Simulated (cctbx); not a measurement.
**Lattice, Laue class and space group of a new crystal**

Cell: a = 8.2400 Å, b = 8.2400 Å, c = 8.2400 Å, α = 90.00°, β = 90.00°, γ = 90.00°. Expected content of the cell: Zn12 Cl8 S8.

The data are simulated with cctbx, not measured: Cu Kα, λ = 1.54184 Å, to d = 0.83 Å, 80 % of the full sphere, strongest reflection 40000 counts, noise from counting, a 6 % proportional error and a noise floor of 2 counts (s.d.); no absorption.

A first pass over the reflections prints:

```text
3288 reflections to d = 0.832 A
centring   violations  <I/sigma> of those
    A        846 of  1675      7.4
    B        856 of  1667      7.5
    C        838 of  1666      7.4
    I          0 of  1613     -0.0
    R       1105 of  2195      7.4
    F       1270 of  2504      7.5
Laue class    unique    Rint  (classes that these axes allow; Friedel mates merged)
I 1 2/m 1         558   0.044
I 1 1 2/m         561   0.044
I 2/m 1 1         559   0.045
I m m m           320   0.048
I 4/m             283   0.086
I 4/m m m         176   0.087
I m -3            108   0.051
I m -3 m           70   0.088
space group    extra absences  I>4sigma  <I/sigma>
I 4 3 2                 0          0         -  acentric
I -4 3 m                0          0         -  acentric
I m -3 m                0          0         -  centric
Wilson B = 1.13 A^2   <|E^2-1|> = 0.593 (0.968 centric, 0.736 acentric)   E^2>4: 0.0 %
shell (A)         n   <I/sigma>
 5.83 - 1.42     17     43.7
 1.42 - 1.13     15     55.4
 1.13 - 0.99     13     56.1
 0.99 - 0.90     12     50.8
 0.90 - 0.83     13     51.4
```

**Question.** What are the lattice type, the Laue class and the likely space group?

The reflections that I centring forbids are absent (⟨I/σ⟩ near 0), so the lattice is I.

Rint stays low (0.044 to 0.088) up to I m -3 m, the highest class in these axes.

3 settings pass the absence test. No glide or screw absences show, which leaves I 4 3 2, I -4 3 m and I m -3 m.

⟨|E²−1|⟩ = 0.593 leans to a non-centrosymmetric structure, or to twinning, which lowers it. The Wilson B of 1.13 Å² means U ≈ 0.0143 Å².

The true group is I2_13 (no. 199), Laue class m-3, non-centrosymmetric. It isn't in the list: the twinning raises the apparent Laue symmetry.

The crystal is twinned by the law (0 -1 0 -1 0 0 0 0 -1) with a minor fraction of 0.4; Rint in the higher class falls towards the noise as the fraction nears 1/2.

This is a model crystal, built by substitution and not relaxed, with assumed displacement parameters.

The run (cctbx, space-group search, Zn3S2Cl2) took 0.55 s on 1 thread of Arm Neoverse N1, shared host.

[Logs are printed without paths, hosts, clocks, repeated set-up lines and the standing remarks that a program may print on its own settings, such as how far it seeks lower states.]
